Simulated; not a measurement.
## HfTeS monolayer, Janus: modes against biaxial strain in the plane of the sheet

Wanted: the shifts of the zone-centre modes of HfTeS monolayer, Janus with strain.

Main program and level: unnamed code; DFT PBEsol, scalar-relativistic, plane waves, PAW; PAW set soft_1.

Most raw output is cut from this account.

## 1. Starting point

The cell holds 3 atoms: 1 Hf, 1 S and 1 Te. Its edges and angles: a = 3.720 Å, b = 3.720 Å, c = 30.000 Å, α = 90.0°, β = 90.0°, γ = 120.0°. Vacuum lies along c. The height across the vacuum is the one that the program set for its solve, not the one typed.

Structure file:

```cif
data_structure
_symmetry_space_group_name_H-M 'P 1'
_symmetry_Int_Tables_number 1
_cell_length_a 3.7200
_cell_length_b 3.7200
_cell_length_c 30.0000
_cell_angle_alpha 90.000
_cell_angle_beta 90.000
_cell_angle_gamma 120.000
_cell_volume 359.53
loop_
_atom_site_label
_atom_site_type_symbol
_atom_site_fract_x
_atom_site_fract_y
_atom_site_fract_z
_atom_site_occupancy
Hf1 Hf 0.00000 0.00000 0.33333 1
S2 S 0.33333 0.66667 0.38333 1
Te3 Te 0.66667 0.33333 0.28000 1
```

## 2. A rough relaxation first

The start is far from rest, so a relaxation with loose tolerances brings it close first. The program lengthens the typed cell of 20.0 Å along the normal to 30.0 Å, as its cut-off of the electrostatics needs, and moves no atom.

The input, input.yaml:

```yaml
crystal:
  lattice:
    - [3.72, 0.0, 0.0]
    - [-1.86, 3.22161, 0.0]
    - [0.0, 0.0, 20.0]
  atoms:
    - { symbol: Hf, position: [0.0, 0.0, 0.5] }
    - { symbol: S, position: [0.333333, 0.666667, 0.575] }
    - { symbol: Te, position: [0.666667, 0.333333, 0.42] }
  periodic: [true, true, false]
kpoints:
  mp_grid: { grid: [6, 6, 1] }
hamiltonian:
  xc: pbesol
  pseudopotentials: { kind: paw, paw: { folder: soft_1 }, xc_functional: pbe }
scf:
  occupations: { method: gaussian, width: 0.1 }
output:
  forces: true
  stress: true
  eigenvalues: true
relax:
  adjacent_minimum: "off"
  f_tol: 0.05
  max_steps: 80
  cell: { stress_2d_tol: 0.02 }
```

On the command line:

```bash
$ dft run input.yaml --threads 8 --pin off --max-ram 16384MiB --backend cpu --events-out ev --progress --plain --runs-dir out
```

Elapsed: 9.6 s, on 8 threads of Arm Neoverse V1, shared host; peak memory 0.84 GiB; 67 s of CPU time.

Relaxation path:

| step | energy less that of the first step (eV) | largest force component (eV/Å) | volume (Å³) |
| --- | --- | --- | --- |
| 1 | 0.0000 | 4.2846 | 359.53 |
| 2 | -0.5875 | 0.6062 | 362.22 |
| 3 | -0.6005 | 0.0274 | 362.91 |
| 4 | -0.6014 | 0.0221 | 360.70 |
| 5 | -0.6015 | 0.0086 | 360.30 |
| 6* | -0.6015 | 0.0086 | 360.30 |

Relaxation steps marked * repeat the geometry before them on a plane-wave basis chosen anew for their cell, so energy and pressure can jump there.

The run keeps the 6 symmetry operations that it works with, so distortions that break them were not tested.

| cell as run | before | after | change |
| --- | --- | --- | --- |
| a (Å) | 3.720 | 3.724 | +0.1 % |
| b (Å) | 3.720 | 3.724 | +0.1 % |

The atoms that moved most (Å, along periodic axes as changes of fractional coordinates times the final cell, across vacuum about the mean position):

| atom | dx | dy | dz | length |
| --- | --- | --- | --- | --- |
| Hf1 | 0.000 | 0.000 | 0.170 | 0.170 |
| Te3 | 0.000 | 0.000 | -0.144 | 0.144 |
| S2 | 0.000 | 0.000 | -0.025 | 0.025 |

Final coordinates:

```xyz
3
Lattice="3.7240 0.0000 0.0000 -1.8620 3.2251 0.0000 0.0000 0.0000 30.0000" Properties=species:S:1:pos:R:3
Hf    0.0000    0.0000   10.1695
S     0.0000    2.1500   11.4748
Te    1.8620    1.0750    8.2557
```

This step gave:

| Property | Result |
| --- | --- |
| gap on the k-mesh | 0 eV |
| area per atom | 4.003 Å² |

The relaxation ends with a largest force component of 0.0086 eV/Å.

## 3. Bringing the structure to rest

Harmonic phonons are second derivatives at a point where the forces vanish, and they are wanted at zero stress, so atoms and cell are relaxed first.

The input, input.yaml:

```yaml
crystal:
  lattice:
    - [3.7239796814, 0.0, 0.0]
    - [-1.8619898407, 3.2250610073, 0.0]
    - [0.0, 0.0, 30.0]
  atoms:
    - { symbol: Hf, position: [0.0, 0.0, 0.3389833639] }
    - { symbol: S, position: [0.3333333333, 0.6666666667, 0.3824940949] }
    - { symbol: Te, position: [0.6666666667, 0.3333333333, 0.2751892078] }
  periodic: [true, true, false]
kpoints:
  mp_grid: { grid: [15, 15, 1] }
hamiltonian:
  xc: pbesol
  pseudopotentials: { kind: paw, paw: { folder: soft_1 }, xc_functional: pbe }
scf:
  occupations: { method: gaussian, width: 0.1 }
output:
  forces: true
  stress: true
  eigenvalues: true
  write_density: true
  write_potential: true
  elf: true
  volumetric_format: npy
relax:
  adjacent_minimum: "off"
  f_tol: 0.005
  max_steps: 80
  cell: { stress_2d_tol: 0.02 }
```

The job ended after 29 s (8 threads; peak memory 1 GiB).

The steps of the relaxation:

| step | energy less that of the first step (eV) | largest force component (eV/Å) | volume (Å³) |
| --- | --- | --- | --- |
| 1 | 0.0000 | 0.0419 | 360.30 |
| 2 | -0.0001 | 0.0621 | 361.57 |
| 3 | -0.0003 | 0.0217 | 361.82 |
| 4 | -0.0003 | 0.0009 | 362.02 |
| 5* | -0.0004 | 0.0010 | 362.02 |

Relaxation steps marked * repeat the geometry before them on a plane-wave basis chosen anew for their cell, so energy and pressure can jump there.

The run keeps the 6 symmetry operations that it works with, so distortions that break them were not tested.

| cell as run | before | after | change |
| --- | --- | --- | --- |
| a (Å) | 3.724 | 3.733 | +0.2 % |
| b (Å) | 3.724 | 3.733 | +0.2 % |

The relaxed structure:

```
Hf S Te
1.0
     3.73282    0.00000    0.00000
    -1.86641    3.23272    0.00000
     0.00000    0.00000   30.00000
Hf S Te
1 1 1
Direct
  0.00000 0.00000 0.33893
  0.33333 0.66667 0.38231
  0.66667 0.33333 0.27543
```

This step gave:

```
area per atom : 4.022 Å²
```

ELF in the ac plane at fractional y = 0.333, with atoms of Te within 0.2 Å of it. It is the smooth field of the valence electrons, not physical close to the nuclei.

Values, 24 rows by 14 columns, each cell a mean:
```
0.00 0.00 0.00 0.00 0.00 0.00 0.00 0.00 0.00 0.00 0.00 0.00 0.00 0.00
0.00 0.00 0.00 0.00 0.00 0.00 0.00 0.00 0.00 0.00 0.00 0.00 0.00 0.00
0.00 0.00 0.00 0.00 0.00 0.00 0.00 0.00 0.00 0.00 0.00 0.00 0.00 0.00
0.00 0.00 0.00 0.00 0.00 0.00 0.00 0.00 0.00 0.00 0.00 0.00 0.00 0.00
0.00 0.00 0.00 0.00 0.00 0.00 0.00 0.00 0.00 0.00 0.00 0.00 0.00 0.00
0.00 0.00 0.00 0.00 0.00 0.00 0.00 0.00 0.00 0.00 0.00 0.00 0.00 0.00
0.00 0.00 0.00 0.00 0.00 0.00 0.00 0.00 0.00 0.00 0.00 0.00 0.00 0.00
0.00 0.00 0.00 0.00 0.00 0.00 0.00 0.00 0.00 0.00 0.00 0.00 0.00 0.00
0.00 0.00 0.00 0.00 0.00 0.00 0.00 0.00 0.00 0.00 0.00 0.00 0.00 0.00
0.00 0.00 0.00 0.00 0.00 0.00 0.00 0.00 0.00 0.00 0.00 0.00 0.00 0.00
0.00 0.00 0.00 0.00 0.00 0.00 0.00 0.00 0.00 0.00 0.00 0.00 0.00 0.00
0.00 0.00 0.00 0.00 0.00 0.00 0.00 0.00 0.00 0.00 0.00 0.00 0.00 0.00
0.01 0.01 0.01 0.01 0.01 0.00 0.00 0.00 0.00 0.00 0.00 0.00 0.00 0.00
0.20 0.28 0.32 0.30 0.24 0.14 0.06 0.02 0.01 0.00 0.00 0.01 0.04 0.10
0.66 0.74 0.77 0.76 0.69 0.54 0.32 0.14 0.05 0.02 0.03 0.08 0.23 0.45
0.24 0.28 0.30 0.29 0.25 0.22 0.19 0.18 0.18 0.18 0.18 0.17 0.18 0.20
0.38 0.24 0.16 0.20 0.32 0.46 0.52 0.51 0.45 0.42 0.43 0.49 0.52 0.50
0.58 0.37 0.19 0.28 0.51 0.61 0.51 0.35 0.19 0.14 0.15 0.28 0.45 0.58
0.31 0.11 0.03 0.06 0.22 0.48 0.66 0.73 0.75 0.75 0.75 0.74 0.69 0.58
0.02 0.01 0.00 0.00 0.01 0.05 0.12 0.18 0.24 0.26 0.25 0.21 0.14 0.07
0.00 0.00 0.00 0.00 0.00 0.00 0.00 0.00 0.01 0.01 0.01 0.00 0.00 0.00
0.00 0.00 0.00 0.00 0.00 0.00 0.00 0.00 0.00 0.00 0.00 0.00 0.00 0.00
0.00 0.00 0.00 0.00 0.00 0.00 0.00 0.00 0.00 0.00 0.00 0.00 0.00 0.00
0.00 0.00 0.00 0.00 0.00 0.00 0.00 0.00 0.00 0.00 0.00 0.00 0.00 0.00
```
Columns run along a (3.7 Å), rows up along c (30.0 Å). Atoms in or near the plane, at fractional coordinates: Te at (0.67, 0.28).

Electrostatic potential energy in the ac plane at fractional y = 0.333, with atoms of Te within 0.2 Å of it. With pseudopotentials it is smooth inside the atoms' cores, unlike the true potential.

Ten even steps from '_' (-15 eV) to '@' (0 eV), each cell a mean:
```
@@@@@@@@@@@@@@@@@@@@@@@@@@@@
@@@@@@@@@@@@@@@@@@@@@@@@@@@@
@@@@@@@@@@@@@@@@@@@@@@@@@@@@
@@@@@@@@@@@@@@@@@@@@@@@@@@@@
@@@@@@@@@@@@@@@@@@@@@@@@@@@@
@@@@@@@@@@@@@@@@@@@@@@@@@@@@
@@@@@@@@@@@@@@@@@@@@@@@@@@@@
@@@@@@@@@@@@@@@@@@@@@@@@@@@@
@@@@@@@@@@@@@@@@@@@@@@@@@@@@
@@@@@@@@@@@@@@@@@@@@@@@@@@@@
@@@@@@@@@@@@@@@@@@@@@@@@@@@@
@@@@@@@@@@@@@@@@@@@@@@@@@@@@
@@@@@@@@@@@@@@@@@@@@@@@@@@@@
@@@@@@@@@@@@@@@@@@@@@@@@@@@@
##**++****##%%@@@@@@@@@@%%%%
--......::==**##%%%%%%##**++
++++====++++----::::::::--==
**%%%%%%##--____--++++____..
@@@@@@@@@@%%%%##******####%%
@@@@@@@@@@@@@@@@@@@@@@@@@@@@
@@@@@@@@@@@@@@@@@@@@@@@@@@@@
@@@@@@@@@@@@@@@@@@@@@@@@@@@@
@@@@@@@@@@@@@@@@@@@@@@@@@@@@
@@@@@@@@@@@@@@@@@@@@@@@@@@@@
```
Columns run along a (3.7 Å; values clipped at the 3rd and 97th percentile), rows up along c (30.0 Å). Atoms in or near the plane, at fractional coordinates: Te at (0.67, 0.28).

Valence density in the ac plane at fractional y = 0.333, with atoms of Te within 0.2 Å of it. It is the smooth field of the valence electrons, not physical close to the nuclei.

Values in e/Å³, 24 rows by 14 columns, each cell a mean:
```
 0  0  0  0  0  0  0  0  0  0  0  0  0  0
 0  0  0  0  0  0  0  0  0  0  0  0  0  0
 0  0  0  0  0  0  0  0  0  0  0  0  0  0
 0  0  0  0  0  0  0  0  0  0  0  0  0  0
 0  0  0  0  0  0  0  0  0  0  0  0  0  0
 0  0  0  0  0  0  0  0  0  0  0  0  0  0
 0  0  0  0  0  0  0  0  0  0  0  0  0  0
 0  0  0  0  0  0  0  0  0  0  0  0  0  0
 0  0  0  0  0  0  0  0  0  0  0  0  0  0
 0  0  0  0  0  0  0  0  0  0  0  0  0  0
 0  0  0  0  0  0  0  0  0  0  0  0  0  0
 0  0  0  0  0  0  0  0  0  0  0  0  0  0
 0  0  0  0  0  0  0  0  0  0  0  0  0  0
 0  0  0  0  0  0  0  0  0  0  0  0  0  0
 0  0  0  0  0  0  0  0  0  0  0  0  0  0
 0  0  0  0  0  0  0  0  0  0  0  0  0  0
 0  0  0  0  0  0  0  1  1  2  1  1  0  0
 0  0  0  0  0  0  1  3  7 10  9  4  1  0
 0  0  0  0  0  0  0  0  0  0  0  0  0  0
 0  0  0  0  0  0  0  0  0  0  0  0  0  0
 0  0  0  0  0  0  0  0  0  0  0  0  0  0
 0  0  0  0  0  0  0  0  0  0  0  0  0  0
 0  0  0  0  0  0  0  0  0  0  0  0  0  0
 0  0  0  0  0  0  0  0  0  0  0  0  0  0
```
Columns run along a (3.7 Å), rows up along c (30.0 Å). Atoms in or near the plane, at fractional coordinates: Te at (0.67, 0.28).

## 4. Tight relaxation

Phonons need small forces and stress, so the relaxation is finished with tight tolerances on 15×15×1 k points.

input.yaml, the sections that differ from step 3:

```yaml
crystal:
  lattice:
    - [3.732824829, 0.0, 0.0]
    - [-1.8664124145, 3.2327211298, 0.0]
    - [0.0, 0.0, 30.0]
  atoms:
    - { symbol: Hf, position: [0.0, 0.0, 0.3389322641] }
    - { symbol: S, position: [0.3333333333, 0.6666666667, 0.3823051481] }
    - { symbol: Te, position: [0.6666666667, 0.3333333333, 0.2754292544] }
  periodic: [true, true, false]
scf:
  occupations: { method: methfessel_paxton, width: 0.2 }
relax:
  adjacent_minimum: "off"
  f_tol: 0.001
  max_steps: 60
  cell: { stress_2d_tol: 0.002 }
# kpoints, hamiltonian, output: as in step 3
```

Elapsed: 27 s, on 8 threads; peak memory 1 GiB; 3.4 min of CPU time.

Little changed from the start: no atom moved by 0.005 Å and no cell edge by 0.1 %.

Numbers from this step:

| Item | Value |
| --- | --- |
| area per atom | 4.026 Å² |

Electrostatic potential energy in the ac plane at fractional y = 0.333, with atoms of Te within 0.2 Å of it. With pseudopotentials it is smooth inside the atoms' cores, unlike the true potential.

Ten even steps from '0' (-15 eV) to '9' (0 eV), each cell a mean:
```
99999999999999
99999999999999
99999999999999
99999999999999
99999999999999
99999999999999
99999999999999
99999999999999
99999999999999
99999999999999
99999999999999
99999999999999
99999999999999
99999999999999
76566789999988
31112467888765
55445533222234
68887300355001
99999887666778
99999999999999
99999999999999
99999999999999
99999999999999
99999999999999
```
Columns run along a (3.7 Å; values clipped at the 3rd and 97th percentile), rows up along c (30.0 Å). Atoms in or near the plane, at fractional coordinates: Te at (0.67, 0.28).

ELF in the ac plane at fractional y = 0.333, with atoms of Te within 0.2 Å of it. It is the smooth field of the valence electrons, not physical close to the nuclei.

Ten even steps from '0' (0.00) to '9' (0.77), each cell a mean:
```
00000000000000
00000000000000
00000000000000
00000000000000
00000000000000
00000000000000
00000000000000
00000000000000
00000000000000
00000000000000
00000000000000
00000000000000
00000000000000
23433100000001
89998641000125
33333222222222
43224566555666
74236764211357
41002689999987
00000012333210
00000000000000
00000000000000
00000000000000
00000000000000
```
Columns run along a (3.7 Å), rows up along c (30.0 Å). Atoms in or near the plane, at fractional coordinates: Te at (0.67, 0.28).

Valence density in the ac plane at fractional y = 0.333, with atoms of Te within 0.2 Å of it. It is the smooth field of the valence electrons, not physical close to the nuclei.

Ten steps, logarithmic in the rise over the least value, from '0' (0 e/Å³) to '9' (10 e/Å³), each cell a mean:
```
00000000000000
00000000000000
00000000000000
00000000000000
00000000000000
00000000000000
00000000000000
00000000000000
00000000000000
00000000000000
00000000000000
00000000000000
00000000000000
00000000000000
22332210000011
23333211111112
22222234565433
21112347999753
00000011222211
00000000000000
00000000000000
00000000000000
00000000000000
00000000000000
```
Columns run along a (3.7 Å), rows up along c (30.0 Å). Atoms in or near the plane, at fractional coordinates: Te at (0.67, 0.28).

The largest force component left is 0.42 meV/Å, within the tolerances set.

## 5. Modes at rest

Phonons follow from the second derivative of the energy, found here by linear response.

The modes at rest are the reference of the series.

input.yaml, the sections that differ from step 4:

```yaml
crystal:
  lattice:
    - [3.7343976054, 0.0, 0.0]
    - [-1.8671988027, 3.2340831941, 0.0]
    - [0.0, 0.0, 30.0]
  atoms:
    - { symbol: Hf, position: [0.0, 0.0, 0.3389234402] }
    - { symbol: S, position: [0.3333333333, 0.6666666667, 0.3822679154] }
    - { symbol: Te, position: [0.6666666667, 0.3333333333, 0.275475311] }
  periodic: [true, true, false]
output:
  eigenvalues: true
phonons:
  method: dfpt
# kpoints, hamiltonian, scf: as in step 4
# relax: removed
```

Run time: 1.7 min. Hardware: 8 threads; peak memory 2.6 GiB; 13 min of CPU time.

Numbers from this step:

- sum-rule residual before enforcement: 6.22e-5 eV/Å²
- point group: 3m
- highest optical mode at the zone centre (no LO-TO term): 292.7 cm⁻¹
- lowest optical zone-centre mode: 91.2 cm⁻¹

Patterns of degenerate modes are one choice out of their space. The modes at Γ (shares of kinetic energy by element, %):

| mode | frequency (cm⁻¹) | symmetry | Hf % | S % | Te % |
| --- | --- | --- | --- | --- | --- |
| 1 | 0.0 | acoustic | 53 | 9 | 38 |
| 2 | 0.0 | acoustic | 53 | 9 | 38 |
| 3 | 0.0 | acoustic | 53 | 9 | 38 |
| 4 | 91.2 | E | 39 | 1 | 61 |
| 5 | 91.2 | E | 39 | 1 | 61 |
| 6 | 178.4 | A1 | 30 | 8 | 62 |
| 7 | 230.0 | E | 8 | 90 | 2 |
| 8 | 230.0 | E | 8 | 90 | 2 |
| 9 | 292.7 | A1 | 17 | 83 | 0 |

Displacements in mode 4 (91.2 cm⁻¹), the largest set to 1:
```
Hf1  0.00 -0.68  0.00
S2   0.00 -0.22  0.00
Te3  0.00  1.00  0.00
```

Displacements in mode 8 (230.0 cm⁻¹), the largest set to 1:
```
Hf1  0.05 -0.13  0.00
S2  -0.38  1.00  0.00
Te3  0.03 -0.07  0.00
```

Before it was imposed, the acoustic sum rule was missed by 6.2e-5 eV/Å². Small misses are needed for a sound result but don't prove that mesh and cutoff are converged. The lowest optical mode is real, 91.2 cm⁻¹.

## 6. Relaxation of a member: biaxial strain of +5 % in the plane of the sheet

The cell takes a biaxial strain of +5 % in the plane of the sheet. The cell is held, and the atoms relax in it.

input.yaml, the sections that differ from step 5:

```yaml
crystal:
  lattice:
    - [3.9211174856, 0.0, 0.0]
    - [-1.9605587428, 3.3957873538, 0.0]
    - [0.0, 0.0, 30.0]
  atoms:
    - { symbol: Hf, position: [0.0, 0.0, 0.3391140788] }
    - { symbol: S, position: [0.3333333333, 0.6666666667, 0.3796867813] }
    - { symbol: Te, position: [0.6666666667, 0.3333333333, 0.2778658064] }
  periodic: [true, true, false]
output:
  forces: true
  stress: true
  eigenvalues: true
relax:
  adjacent_minimum: "off"
  f_tol: 0.001
  max_steps: 60
# kpoints, hamiltonian, scf: as in step 5
# phonons: removed
```

Run time: 22 s. Hardware: 8 threads; peak memory 1.1 GiB.

Step by step:

| step | energy less that of the first step (eV) | largest force component (eV/Å) |
| --- | --- | --- |
| 1 | 0.0000 | 0.1634 |
| 2 | 0.0035 | 0.2964 |
| 3 | -0.0029 | 0.0063 |
| 4 | -0.0029 | 0.0017 |
| 5 | -0.0029 | 0.0000 |

Relaxation step 2 was tried and not accepted.

Forces are held to the 6 operations that the run works with; a distortion that breaks them can't arise in this run.

The atoms that moved most (Å):

| atom | dx | dy | dz | length |
| --- | --- | --- | --- | --- |
| S2 | 0.000 | 0.000 | -0.019 | 0.019 |
| Te3 | 0.000 | 0.000 | 0.017 | 0.017 |

The relaxed structure:

```xyz
3
Lattice="3.9211 0.0000 0.0000 -1.9606 3.3958 0.0000 0.0000 0.0000 30.0000" Properties=species:S:1:pos:R:3
Hf    0.0000    0.0000   10.1754
S     0.0000    2.2639   11.3716
Te    1.9606    1.1319    8.3530
```

Numbers from this step:

| Property | Result |
| --- | --- |
| gap on the k-mesh | 0.3468 eV |
| area per atom | 4.438 Å² |

The largest force component left is 0.010 meV/Å.

## 7. Modes of this member: biaxial strain of +5 % in the plane of the sheet

The zone-centre modes follow for biaxial strain of +5 % in the plane of the sheet.

input.yaml, the sections that differ from step 6:

```yaml
crystal:
  lattice:
    - [3.9211174856, 0.0, 0.0]
    - [-1.9605587428, 3.3957873538, 0.0]
    - [0.0, 0.0, 30.0]
  atoms:
    - { symbol: Hf, position: [0.0, 0.0, 0.339178594] }
    - { symbol: S, position: [0.3333333333, 0.6666666667, 0.3790537534] }
    - { symbol: Te, position: [0.6666666667, 0.3333333333, 0.2784343191] }
  periodic: [true, true, false]
scf:
  occupations: { method: fixed }
output:
  eigenvalues: true
phonons:
  method: dfpt
# kpoints, hamiltonian: as in step 6
# relax: removed
```

Wall time 1.7 min (8 threads); peak memory 2.7 GiB; 13 min of CPU time.

Numbers from this step:

```
gap on the k-mesh                                       : 0.3470 eV
sum-rule residual before enforcement                    : 1.53e-4 eV/Å²
highest optical mode at the zone centre (no LO-TO term) : 259.2 cm⁻¹
lowest optical zone-centre mode                         : 87.77 cm⁻¹
```

Patterns of degenerate modes are one choice out of their space. Modes at Γ, with each element's share of the kinetic energy:

| mode | frequency (cm⁻¹) | symmetry | Hf % | S % | Te % |
| --- | --- | --- | --- | --- | --- |
| 1 | 0.0 | acoustic | 53 | 9 | 38 |
| 2 | 0.0 | acoustic | 53 | 9 | 38 |
| 3 | 0.0 | acoustic | 53 | 9 | 38 |
| 4 | 87.8 | E | 41 | 0 | 59 |
| 5 | 87.8 | E | 41 | 0 | 59 |
| 6 | 172.2 | A1 | 31 | 6 | 62 |
| 7 | 215.2 | E | 6 | 91 | 4 |
| 8 | 215.2 | E | 6 | 91 | 4 |
| 9 | 259.2 | A1 | 16 | 84 | 0 |

The lowest optical mode is real, 87.8 cm⁻¹, and the highest lies at 259.2 cm⁻¹.

Between step 5 and this run (occupations fixed and strain 5 %) the value for the highest optical mode at the zone centre (no LO-TO term) moves from 293 cm⁻¹ to 259 cm⁻¹ (-11 %).

(Part 1 of 2 ends here.)

[Logs are printed without paths, hosts, clocks, repeated set-up lines and the standing remarks that a program may print on its own settings, such as how far it seeks lower states.]

[Hosts, paths, dates, database ids (printed as entryN), source tags and the programs' standing remarks are cut or masked in the printed files.]
